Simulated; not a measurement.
# B on Ir(100): change of the work function, part 2 of 6

Aim: the work function of Ir(100) at several coverages of B (hollow site), and the dipole that each adsorbate carries.

Plane-wave DFT, PBE, built-in PAW (the session's first sound run).

So far, work function, upper face (eV): step 2 (the clean slab) 5.56.

**3. The covered slab, k-mesh 4×4×1, coverage 0.111 ML**

System of this step: BIr36 (B/Ir(100)). The cell holds 37 atoms: 36 Ir and 1 B. Its edges and angles: a = 8.146 Å, b = 8.146 Å, c = 24.917 Å, α = 90.0°, β = 90.0°, γ = 90.0°. Vacuum lies along c.

The clean slab as it ended is repeated in the plane and the adsorbate is set on one face; the cell's size fixes the coverage, and the k-mesh shrinks with it to keep the sampling density about even. Adsorbate and upper layers relax, since the dipole depends on the height.

Input file input.yaml:

```yaml
crystal:
  lattice:
    - [8.1458701194, 0.0, 0.0]
    - [0.0, 8.1458701194, 0.0]
    - [0.0, 0.0, 24.9165581171]
  atoms:
    - { symbol: Ir, position: [0.1666666667, 0.1666666667, 0.361205587] }
    - { symbol: Ir, position: [0.0, 0.0, 0.4382627789] }
    - { symbol: Ir, position: [0.1666666667, 0.1666666667, 0.5172292267] }
    - { symbol: Ir, position: [0.0, 0.0, 0.5917143596] }
    - { symbol: Ir, position: [0.1666666667, 0.5, 0.361205587] }
    - { symbol: Ir, position: [0.0, 0.3333333333, 0.4382627789] }
    - { symbol: Ir, position: [0.1666666667, 0.5, 0.5172292267] }
    - { symbol: Ir, position: [0.0, 0.3333333333, 0.5917143596] }
    - { symbol: Ir, position: [0.1666666667, 0.8333333333, 0.361205587] }
    - { symbol: Ir, position: [0.0, 0.6666666667, 0.4382627789] }
    - { symbol: Ir, position: [0.1666666667, 0.8333333333, 0.5172292267] }
    - { symbol: Ir, position: [0.0, 0.6666666667, 0.5917143596] }
    - { symbol: Ir, position: [0.5, 0.1666666667, 0.361205587] }
    - { symbol: Ir, position: [0.3333333333, 0.0, 0.4382627789] }
    - { symbol: Ir, position: [0.5, 0.1666666667, 0.5172292267] }
    - { symbol: Ir, position: [0.3333333333, 0.0, 0.5917143596] }
    - { symbol: Ir, position: [0.5, 0.5, 0.361205587] }
    - { symbol: Ir, position: [0.3333333333, 0.3333333333, 0.4382627789] }
    - { symbol: Ir, position: [0.5, 0.5, 0.5172292267] }
    - { symbol: Ir, position: [0.3333333333, 0.3333333333, 0.5917143596] }
    - { symbol: Ir, position: [0.5, 0.8333333333, 0.361205587] }
    - { symbol: Ir, position: [0.3333333333, 0.6666666667, 0.4382627789] }
    - { symbol: Ir, position: [0.5, 0.8333333333, 0.5172292267] }
    - { symbol: Ir, position: [0.3333333333, 0.6666666667, 0.5917143596] }
    - { symbol: Ir, position: [0.8333333333, 0.1666666667, 0.361205587] }
    - { symbol: Ir, position: [0.6666666667, 0.0, 0.4382627789] }
    - { symbol: Ir, position: [0.8333333333, 0.1666666667, 0.5172292267] }
    - { symbol: Ir, position: [0.6666666667, 0.0, 0.5917143596] }
    - { symbol: Ir, position: [0.8333333333, 0.5, 0.361205587] }
    - { symbol: Ir, position: [0.6666666667, 0.3333333333, 0.4382627789] }
    - { symbol: Ir, position: [0.8333333333, 0.5, 0.5172292267] }
    - { symbol: Ir, position: [0.6666666667, 0.3333333333, 0.5917143596] }
    - { symbol: Ir, position: [0.8333333333, 0.8333333333, 0.361205587] }
    - { symbol: Ir, position: [0.6666666667, 0.6666666667, 0.4382627789] }
    - { symbol: Ir, position: [0.8333333333, 0.8333333333, 0.5172292267] }
    - { symbol: Ir, position: [0.6666666667, 0.6666666667, 0.5917143596] }
    - { symbol: B, position: [0.1666666667, 0.1666666667, 0.638794413] }
kpoints:
  mp_grid: { grid: [4, 4, 1] }
hamiltonian:
  xc: pbe
scf:
  occupations: { method: fermi_dirac, width: 0.1 }
  convergence: { dr2_threshold: 1.0e-08 }
efield:
  axis: 3
  dipole_correction: true
  ramp_position: 0.97
  ramp_width: 0.06
relax:
  f_tol: 0.02
  max_steps: 60
  constraints:
    - { sites: [0, 1, 4, 5, 8, 9, 12, 13, 16, 17, 20, 21, 24, 25, 28, 29, 32, 33] }
output:
  bader: true
  write_potential: true
  write_density: true
  volumetric_format: npy
```

Command:

```console
dft run input.yaml --threads 4 --pin off --max-ram 12288MiB --backend cpu --events-out ev --progress --plain --runs-dir out
```

Numbers of over 12 decimals in the logs are rounded to 6 here.

The program printed:

```text
[...]
Crystal: 37 atoms, lattice volume = 1653.343 Å³
Basis set: ecut = 420 eV, 32411 PW (Γ), exchange–correlation on 120×120×360 points (8 copies of the dense FFT grid, shifted against one another)
Bands: 369, of which v1, the nominal top of the filled ones, is band 308 counted from 1 (307 counted from 0)
Symmetry: 8 space group operations
[...]
k-points: 6 of 16
[...]
SCF iter   1: F=—  HF=-429804.419774 eV  |F-HF|=—  |Δ(HF+E_count)|=         —  Δρ=7.09e-3  dr2=6.07e0  ethr=1.77e-3  p=0.053 e·Å  D=5.77e-3 V/Å  ΔV_dip=-0.14 eV  dr2_dipole=1.38e-1  V_vac-E_F(+/−)=5.03/5.17 eV  ⟨swp⟩=7.8  Hψ=9543  notcnv=0  defer=60
[...]
SCF iter  11: F=-429804.170443 eV  HF=-429804.170443 eV  |F-HF|=9.84e-9  |Δ(HF+E_count)|=   1.09e-8  Δρ=1.89e-7  dr2=7.37e-10  ethr=1.63e-12  p=0.004 e·Å  D=4.69e-4 V/Å  ΔV_dip=-0.01 eV  dr2_dipole=5.68e-12  V_vac-E_F(+/−)=5.55/5.56 eV  ⟨swp⟩=9.0  Hψ=14542  notcnv=0
SCF 1 converged in 11 iterations: F = -429804.170443 eV  dr2 = 7.37e-10
[...]
relax step   1: F+E_penalty+E_count = -429804.17044336 eV  Δ(F+E_penalty+E_count) = +0.000e0 eV  max|allowed force component| = 2.676e0 eV/Å  Δτ_max = 0.0000 Å  (11 SCF iters, accepted)
[...]
SCF iter  10: F=-429804.714179 eV  HF=-429804.714179 eV  |F-HF|=3.80e-8  |Δ(HF+E_count)|=   1.56e-7  Δρ=3.64e-7  dr2=4.29e-9  ethr=1.63e-12  p=-0.013 e·Å  D=-1.46e-3 V/Å  ΔV_dip=0.04 eV  dr2_dipole=4.23e-12  V_vac-E_F(+/−)=5.60/5.56 eV  ⟨swp⟩=10.0  Hψ=14932  notcnv=0
SCF 2 converged in 10 iterations: F = -429804.714179 eV  dr2 = 4.29e-9
[...]
relax step   2: F+E_penalty+E_count = -429804.71417928 eV  Δ(F+E_penalty+E_count) = -5.437e-1 eV  max|allowed force component| = 1.020e0 eV/Å  Δτ_max = 0.1950 Å  (10 SCF iters, accepted)
SCF iter   1: F=—  HF=-429804.824927 eV  |F-HF|=—  |Δ(HF+E_count)|=         —  Δρ=2.48e-3  dr2=1.04e-1  ethr=2.11e-3  p=-0.013 e·Å  D=-1.46e-3 V/Å  ΔV_dip=0.04 eV  dr2_dipole=1.60e-3  V_vac-E_F(+/−)=5.60/5.57 eV  ⟨swp⟩=4.0  Hψ=4355  notcnv=0  defer=81
[...]
SCF iter   9: F=-429804.800287 eV  HF=-429804.800287 eV  |F-HF|=3.97e-8  |Δ(HF+E_count)|=   1.68e-7  Δρ=4.30e-7  dr2=5.76e-9  ethr=1.63e-12  p=-0.019 e·Å  D=-2.04e-3 V/Å  ΔV_dip=0.05 eV  dr2_dipole=7.88e-11  V_vac-E_F(+/−)=5.61/5.56 eV  ⟨swp⟩=10.5  Hψ=16060  notcnv=0
SCF 3 converged in 9 iterations: F = -429804.800287 eV  dr2 = 5.76e-9
relax step   3: F+E_penalty+E_count = -429804.80028684 eV  Δ(F+E_penalty+E_count) = -8.611e-2 eV  max|allowed force component| = 1.804e-1 eV/Å  Δτ_max = 0.1948 Å  (9 SCF iters, accepted)
[...]
relax step   4: F+E_penalty+E_count = -429804.81207443 eV  Δ(F+E_penalty+E_count) = -1.179e-2 eV  max|allowed force component| = 1.633e-1 eV/Å  Δτ_max = 0.0606 Å  (9 SCF iters, accepted)
[...]
relax step   5: F+E_penalty+E_count = -429804.81503871 eV  Δ(F+E_penalty+E_count) = -2.964e-3 eV  max|allowed force component| = 4.030e-2 eV/Å  Δτ_max = 0.0286 Å  (8 SCF iters, accepted)
SCF iter   1: F=—  HF=-429804.816786 eV  |F-HF|=—  |Δ(HF+E_count)|=         —  Δρ=1.78e-4  dr2=5.06e-4  ethr=1.68e-6  p=-0.023 e·Å  D=-2.54e-3 V/Å  ΔV_dip=0.06 eV  dr2_dipole=3.17e-8  V_vac-E_F(+/−)=5.62/5.56 eV  ⟨swp⟩=2.7  Hψ=3773  notcnv=0  defer=90
[...]
SCF iter   7: F=-429804.815410 eV  HF=-429804.815410 eV  |F-HF|=1.29e-8  |Δ(HF+E_count)|=   7.10e-8  Δρ=2.53e-7  dr2=1.61e-9  ethr=1.63e-12  p=-0.023 e·Å  D=-2.57e-3 V/Å  ΔV_dip=0.06 eV  dr2_dipole=1.32e-12  V_vac-E_F(+/−)=5.62/5.56 eV  ⟨swp⟩=9.8  Hψ=15012  notcnv=0
SCF 6 converged in 7 iterations: F = -429804.815410 eV  dr2 = 1.61e-9
relax step   6: F+E_penalty+E_count = -429804.81541020 eV  Δ(F+E_penalty+E_count) = -3.715e-4 eV  max|allowed force component| = 1.111e-2 eV/Å  Δτ_max = 0.0058 Å  (7 SCF iters, accepted)
NSCF: frozen V_eff on 6 k-points
[...]
SCF converged after 7 iterations
Free energy (F): -429804.815410 eV
[...]
Internal energy: -429803.135853 eV  (E = F + TS)
E sigma→0 (E₀):  -429803.975631 eV
Entropy (-TS):   -1.679558 eV (-45.393 meV/atom)
Fermi energy:    4.103067 eV
Dipole field:    D = -0.002566 V/Å  (p = -0.023442 e·Å, saw-weighted, corrected)
Work function:   Φ+ = 5.6237 eV   Φ− = 5.5598 eV
[...]
--- Forces (eV/Å), atoms counted from 1 ---
  atom   1  Ir     0.00000000     0.00000000     0.60373661
  atom   2  Ir     0.00244705     0.00244705    -0.54381930
  atom   3  Ir    -0.00000000    -0.00000000    -0.01110987
  atom   4  Ir     0.00563005     0.00563005     0.00624287
  atom   5  Ir     0.00000000    -0.00061741     0.61419291
  atom   6  Ir     0.00244705    -0.00244705    -0.54381930
  atom   7  Ir    -0.00000000     0.00161602    -0.00703293
  atom   8  Ir     0.00563005    -0.00563005     0.00624287
  atom   9  Ir     0.00000000     0.00061741     0.61419291
  atom  10  Ir     0.04722158     0.00000000    -0.61942286
  atom  11  Ir    -0.00000000    -0.00161602    -0.00703293
  atom  12  Ir    -0.00145605     0.00000000     0.00187752
  atom  13  Ir    -0.00061741     0.00000000     0.61419291
  atom  14  Ir    -0.00244705     0.00244705    -0.54381930
  atom  15  Ir     0.00161602     0.00000000    -0.00703293
  atom  16  Ir    -0.00563005     0.00563005     0.00624287
  atom  17  Ir    -0.00867970    -0.00867970     0.66066458
  atom  18  Ir    -0.00244705    -0.00244705    -0.54381930
  atom  19  Ir    -0.00081127    -0.00081127    -0.00171126
  atom  20  Ir    -0.00563005    -0.00563005     0.00624287
  atom  21  Ir    -0.00867970     0.00867970     0.66066458
  atom  22  Ir    -0.04722158     0.00000000    -0.61942286
  atom  23  Ir    -0.00081127     0.00081127    -0.00171126
  atom  24  Ir     0.00145605     0.00000000     0.00187752
  atom  25  Ir     0.00061741     0.00000000     0.61419291
  atom  26  Ir    -0.00000000     0.04722158    -0.61942286
  atom  27  Ir    -0.00161602     0.00000000    -0.00703293
  atom  28  Ir     0.00000000    -0.00145605     0.00187752
  atom  29  Ir     0.00867970    -0.00867970     0.66066458
  atom  30  Ir    -0.00000000    -0.04722158    -0.61942286
  atom  31  Ir     0.00081127    -0.00081127    -0.00171126
  atom  32  Ir     0.00000000     0.00145605     0.00187752
  atom  33  Ir     0.00867970     0.00867970     0.66066458
  atom  34  Ir    -0.00000000     0.00000000    -1.03244963
  atom  35  Ir     0.00081127     0.00081127    -0.00171126
  atom  36  Ir    -0.00000000     0.00000000    -0.00088600
  atom  37  B     -0.00000000     0.00000000    -0.00324058
  max |Σ_I F_I| component: 1.66e-5 eV/Å
--- Band table (eV; the first three rows and the last of 6) ---
  k-point 0: bands = [... 304 lower, 3.9622, 3.9757, 3.9757, 3.9782, 4.1076, 4.1076, 4.1232, 4.1465, ... 57 higher]
  k-point 1: bands = [... 304 lower, 4.0501, 4.0832, 4.1061, 4.1148, 4.1272, 4.1329, 4.1588, 4.1842, ... 57 higher]
  k-point 2: bands = [... 304 lower, 4.0910, 4.1008, 4.1027, 4.1179, 4.1406, 4.1825, 4.2169, 4.2353, ... 57 higher]
  k-point 5: bands = [... 304 lower, 3.9534, 3.9590, 3.9662, 3.9662, 4.0458, 4.0459, 4.0459, 4.0691, ... 57 higher]
--- Relaxed structure (6 steps of the walk, 6 accepted, 0 SCFs on fresh bases) ---
  F+E_penalty+E_count = -429804.81541020 eV   max|allowed force component| = 1.111e-2 eV/Å
  atoms:
    - { symbol: Ir, position: [0.166667, 0.166667, 0.361206] }
    - { symbol: Ir, position: [1.6666659794015238e-11, 1.6666659794015238e-11, 0.438263] }
    - { symbol: Ir, position: [0.166667, 0.166667, 0.516253] }
    - { symbol: Ir, position: [-0.00513681, -0.00513681, 0.594547] }
    - { symbol: Ir, position: [0.166667, 0.500000, 0.361206] }
    - { symbol: Ir, position: [1.6666659794015238e-11, 0.333333, 0.438263] }
    - { symbol: Ir, position: [0.166667, 0.500036, 0.517027] }
    - { symbol: Ir, position: [-0.00513681, 0.338470, 0.594547] }
    - { symbol: Ir, position: [0.166667, 0.833333, 0.361206] }
    - { symbol: Ir, position: [1.6666659794015238e-11, 0.666667, 0.438263] }
    - { symbol: Ir, position: [0.166667, 0.833298, 0.517027] }
    - { symbol: Ir, position: [-0.000194243, 0.666667, 0.591263] }
    - { symbol: Ir, position: [0.500000, 0.166667, 0.361206] }
    - { symbol: Ir, position: [0.333333, 1.6666659794015238e-11, 0.438263] }
    - { symbol: Ir, position: [0.500036, 0.166667, 0.517027] }
    - { symbol: Ir, position: [0.338470, -0.00513681, 0.594547] }
    - { symbol: Ir, position: [0.500000, 0.500000, 0.361206] }
    - { symbol: Ir, position: [0.333333, 0.333333, 0.438263] }
    - { symbol: Ir, position: [0.500402, 0.500402, 0.516526] }
    - { symbol: Ir, position: [0.338470, 0.338470, 0.594547] }
    - { symbol: Ir, position: [0.500000, 0.833333, 0.361206] }
    - { symbol: Ir, position: [0.333333, 0.666667, 0.438263] }
    - { symbol: Ir, position: [0.500402, 0.832932, 0.516526] }
    - { symbol: Ir, position: [0.333528, 0.666667, 0.591263] }
    - { symbol: Ir, position: [0.833333, 0.166667, 0.361206] }
    - { symbol: Ir, position: [0.666667, 1.6666659794015238e-11, 0.438263] }
    - { symbol: Ir, position: [0.833298, 0.166667, 0.517027] }
    - { symbol: Ir, position: [0.666667, -0.000194243, 0.591263] }
    - { symbol: Ir, position: [0.833333, 0.500000, 0.361206] }
    - { symbol: Ir, position: [0.666667, 0.333333, 0.438263] }
    - { symbol: Ir, position: [0.832932, 0.500402, 0.516526] }
    - { symbol: Ir, position: [0.666667, 0.333528, 0.591263] }
    - { symbol: Ir, position: [0.833333, 0.833333, 0.361206] }
    - { symbol: Ir, position: [0.666667, 0.666667, 0.438263] }
    - { symbol: Ir, position: [0.832932, 0.832932, 0.516526] }
    - { symbol: Ir, position: [0.666667, 0.666667, 0.591106] }
    - { symbol: B, position: [0.166667, 0.166667, 0.621634] }
--- Bader charges: 37 sites ---
  site symbol  charge [e]  shift [e]
     0     Ir     -0.0597     0.0000
     1     Ir      0.0582     0.0000
     2     Ir      0.0804     0.0000
     3     Ir     -0.0937     0.0018
     4     Ir     -0.0616     0.0000
     5     Ir      0.0582     0.0000
     6     Ir      0.0611     0.0001
     7     Ir     -0.0937     0.0018
     8     Ir     -0.0616     0.0000
     9     Ir      0.0566     0.0000
    10     Ir      0.0611     0.0001
    11     Ir     -0.0612     0.0001
    12     Ir     -0.0616     0.0000
    13     Ir      0.0582     0.0000
    14     Ir      0.0611     0.0001
    15     Ir     -0.0937     0.0018
    16     Ir     -0.0601     0.0000
    17     Ir      0.0582     0.0000
    18     Ir      0.0454     0.0001
    19     Ir     -0.0937     0.0018
    20     Ir     -0.0601     0.0000
    21     Ir      0.0566     0.0000
    22     Ir      0.0454     0.0001
    23     Ir     -0.0612     0.0001
    24     Ir     -0.0616     0.0000
    25     Ir      0.0566     0.0000
    26     Ir      0.0611     0.0001
    27     Ir     -0.0612     0.0001
    28     Ir     -0.0601     0.0000
    29     Ir      0.0566     0.0000
    30     Ir      0.0454     0.0001
    31     Ir     -0.0612     0.0001
    32     Ir     -0.0601     0.0000
    33     Ir      0.0658     0.0000
    34     Ir      0.0453     0.0001
    35     Ir     -0.0436     0.0001
    36      B      0.1786     0.0071
  estimated error of the sums over rays = 4.7e-4 e
```

Wall time 18 min (4 threads of Arm Neoverse V1, shared host); peak memory 8.7 GiB; 73 min of CPU time.

Step by step:

```
step  energy less that of the first step (eV)  largest force component (eV/Å)
   1                                   0.0000                          2.6756
   2                                  -0.5437                          1.0203
   3                                  -0.6298                          0.1804
   4                                  -0.6416                          0.1633
   5                                  -0.6446                          0.0403
   6                                  -0.6450                          0.0111
```

The run keeps the 8 symmetry operations that it works with, so distortions that break them were not tested.

The atoms that moved most (Å):

```
atom      dx      dy      dz  length
 B37   0.000   0.000  -0.428   0.428
Ir20   0.042   0.042   0.071   0.092
Ir16   0.042  -0.042   0.071   0.092
 Ir8  -0.042   0.042   0.071   0.092
 Ir4  -0.042  -0.042   0.071   0.092
 Ir3   0.000   0.000  -0.024   0.024
Ir19   0.003   0.003  -0.018   0.018
Ir31  -0.003   0.003  -0.018   0.018
```

Final coordinates:

```cif
data_structure
_symmetry_space_group_name_H-M 'P 1'
_symmetry_Int_Tables_number 1
_cell_length_a 8.1459
_cell_length_b 8.1459
_cell_length_c 24.9166
_cell_angle_alpha 90.000
_cell_angle_beta 90.000
_cell_angle_gamma 90.000
_cell_volume 1653.34
loop_
_atom_site_label
_atom_site_type_symbol
_atom_site_fract_x
_atom_site_fract_y
_atom_site_fract_z
_atom_site_occupancy
Ir1 Ir 0.16667 0.16667 0.36121 1
Ir2 Ir 0.00000 0.00000 0.43826 1
Ir3 Ir 0.16667 0.16667 0.51625 1
Ir4 Ir 0.99486 0.99486 0.59455 1
Ir5 Ir 0.16667 0.50000 0.36121 1
Ir6 Ir 0.00000 0.33333 0.43826 1
Ir7 Ir 0.16667 0.50004 0.51703 1
Ir8 Ir 0.99486 0.33847 0.59455 1
Ir9 Ir 0.16667 0.83333 0.36121 1
Ir10 Ir 0.00000 0.66667 0.43826 1
Ir11 Ir 0.16667 0.83330 0.51703 1
Ir12 Ir 0.99981 0.66667 0.59126 1
Ir13 Ir 0.50000 0.16667 0.36121 1
Ir14 Ir 0.33333 0.00000 0.43826 1
Ir15 Ir 0.50004 0.16667 0.51703 1
Ir16 Ir 0.33847 0.99486 0.59455 1
Ir17 Ir 0.50000 0.50000 0.36121 1
Ir18 Ir 0.33333 0.33333 0.43826 1
Ir19 Ir 0.50040 0.50040 0.51653 1
Ir20 Ir 0.33847 0.33847 0.59455 1
Ir21 Ir 0.50000 0.83333 0.36121 1
Ir22 Ir 0.33333 0.66667 0.43826 1
Ir23 Ir 0.50040 0.83293 0.51653 1
Ir24 Ir 0.33353 0.66667 0.59126 1
Ir25 Ir 0.83333 0.16667 0.36121 1
Ir26 Ir 0.66667 0.00000 0.43826 1
Ir27 Ir 0.83330 0.16667 0.51703 1
Ir28 Ir 0.66667 0.99981 0.59126 1
Ir29 Ir 0.83333 0.50000 0.36121 1
Ir30 Ir 0.66667 0.33333 0.43826 1
Ir31 Ir 0.83293 0.50040 0.51653 1
Ir32 Ir 0.66667 0.33353 0.59126 1
Ir33 Ir 0.83333 0.83333 0.36121 1
Ir34 Ir 0.66667 0.66667 0.43826 1
Ir35 Ir 0.83293 0.83293 0.51653 1
Ir36 Ir 0.66667 0.66667 0.59111 1
B37 B 0.16667 0.16667 0.62163 1
```

This step gave:

| Quantity | Value |
| --- | --- |
| energy at zero smearing | -429803.9756 eV |
| work function, upper face | 5.624 eV |
| work function, lower face | 5.560 eV |
| dipole along the normal | -0.02344 e·Å |
| step between the vacuum levels | 0.06393 eV |

Running mean over 1.92 Å of the planar mean; the ramp of the sawtooth is left out. Electron's electrostatic potential energy less the Fermi level against z:

```
z (Å)  electron's electrostatic potential energy less the Fermi level (eV)
  3.5                                                                 5.56
  4.0                                                                 5.56
  4.5                                                                 5.56
  5.0                                                                 5.56
  5.5                                                                 5.55
  6.0                                                                 5.51
  6.5                                                                 5.35
  7.0                                                                 4.73
  7.5                                                                 2.23
  8.0                                                                -3.50
  8.5                                                                -9.49
  9.0                                                                -12.3
  9.5                                                                -13.0
 10.0                                                                -13.2
 10.5                                                                -13.3
 11.0                                                                -13.4
 11.5                                                                -13.2
 12.0                                                                -13.1
 12.5                                                                -13.3
 13.0                                                                -13.5
 13.5                                                                -13.6
 14.0                                                                -13.6
 14.5                                                                -13.3
 15.0                                                                -12.1
 15.5                                                                -7.65
 16.0                                                                -1.13
 16.5                                                                 3.51
 17.0                                                                 5.09
 17.5                                                                 5.49
 18.0                                                                 5.59
 18.5                                                                 5.62
 19.0                                                                 5.62
 19.5                                                                 5.62
 20.0                                                                 5.62
 20.5                                                                 5.62
 21.0                                                                 5.62
 21.5                                                                 5.62
```

The relaxation took 6 steps and lowered the energy by 0.64 eV; the largest force on the free atoms ends at 0.011 eV/Å.

The covered face has 5.62 eV, +0.06 eV against the clean one; the bare back face has moved by -0.01 eV, a measure of how thin the slab is.

[end of part 2 of 6]

[Logs are printed without paths, hosts, clocks, repeated set-up lines and the standing remarks that a program may print on its own settings, such as how far it seeks lower states.]

[Hosts, paths, dates, database ids (printed as entryN), source tags and the programs' standing remarks are cut or masked in the printed files.]

[Maps of the electrostatic potential energy from the program leave out the sawtooth potential of an applied field or a dipole correction, so their vacuum need not be flat; planar profiles and work functions include it.]
